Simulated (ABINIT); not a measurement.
# Calculated records

**SiSnSe3 (Pm-3m): zone-centre phonons**

The structure is cubic, space group Pm-3m (No. 221). Conventional cell: a = 4.788 Å, b = 4.788 Å, c = 4.788 Å, α = 90.00°, β = 90.00°, γ = 90.00°. Nearest to Sn lie 12 Se at 3.39 Å. Nearest to Si lie 6 Se at 2.39 Å. Nearest to Se lie 2 Si at 2.39 Å and 4 Sn at 3.39 Å. Farther neighbours and most contacts between anions are not listed.

- method: DFT LDA, scalar-relativistic, plane waves, HGH norm-conserving pseudopotentials
- program: ABINIT 10.8.3
- settings of one run: cutoff 26 Ha, 6×6×6 k-mesh, ecutsm 3 Ha, nonlocal form spherical harmonics, methfessel-paxton occupations, smearing width 0.01 Ha, q point (0, 0, 0), tolvrs 1.00e-10
- notes: The structure was built from a prototype and need not be the compound’s stable phase. The program’s warnings: Pseudopotential file pspxc: 1, not equal TO input ixc: 7 
. The HGH files keep few electrons and have no core correction, which is cheap but rough for Sn. In a metal the frequencies hang on the k mesh and the smearing, most of all near Kohn anomalies.
- space group after relaxation: Pm-3m
- volume per atom: 22.0 Å³
- highest optical zone-centre mode (no LO-TO term): 235.2 cm⁻¹
- lowest optical zone-centre mode: -117.0 cm⁻¹
- imaginary optical modes at the zone centre (no q mesh in this session): yes

At the LDA level the optical modes of SiSnSe3 (Pm-3m) at the zone centre run from 117i to 235 cm⁻¹, so the structure is a saddle point, with 9 modes beyond 10i cm⁻¹ there. These are harmonic frequencies at zero temperature: anharmonic shifts and linewidths and thermal expansion are left out.

Measured cost of this study's runs, whether or not they are used above (ABINIT, LDA, SiSnSe3, 5 atoms), on shared hosts:

| run | k-mesh | cutoff | hardware | runs | wall time |
| --- | --- | --- | --- | --- | --- |
| single point | 4×4×4 | 26 Ha | 2 MPI ranks of Intel Xeon at 2.70GHz | 1 | 28 s |
| relax cell and atoms | 4×4×4 | 20.8 Ha | 2 MPI ranks of Intel Xeon at 2.70GHz | 1 | 1.8 min |
| relax cell and atoms | 6×6×6 | 26 Ha | 2 MPI ranks of Intel Xeon at 2.70GHz | 1 | 2.7 min |
| single point | 6×6×6 | 26 Ha | 2 MPI ranks of Intel Xeon at 2.70GHz | 1 | 43 s |
| zone-centre linear response | 6×6×6 | 26 Ha | 2 MPI ranks of Intel Xeon at 2.70GHz | 1 | 7.2 min |
| zone-centre analysis | 6×6×6 | 26 Ha | 1 thread of Intel Xeon at 2.70GHz | 2 | 0.71 to 0.78 s each |

Each time is that of one step. Some steps read the files of earlier runs, which need not all be listed here.

[Hosts, paths, dates, database ids (printed as entryN), source tags and the programs' standing remarks are cut or masked in the printed files.]
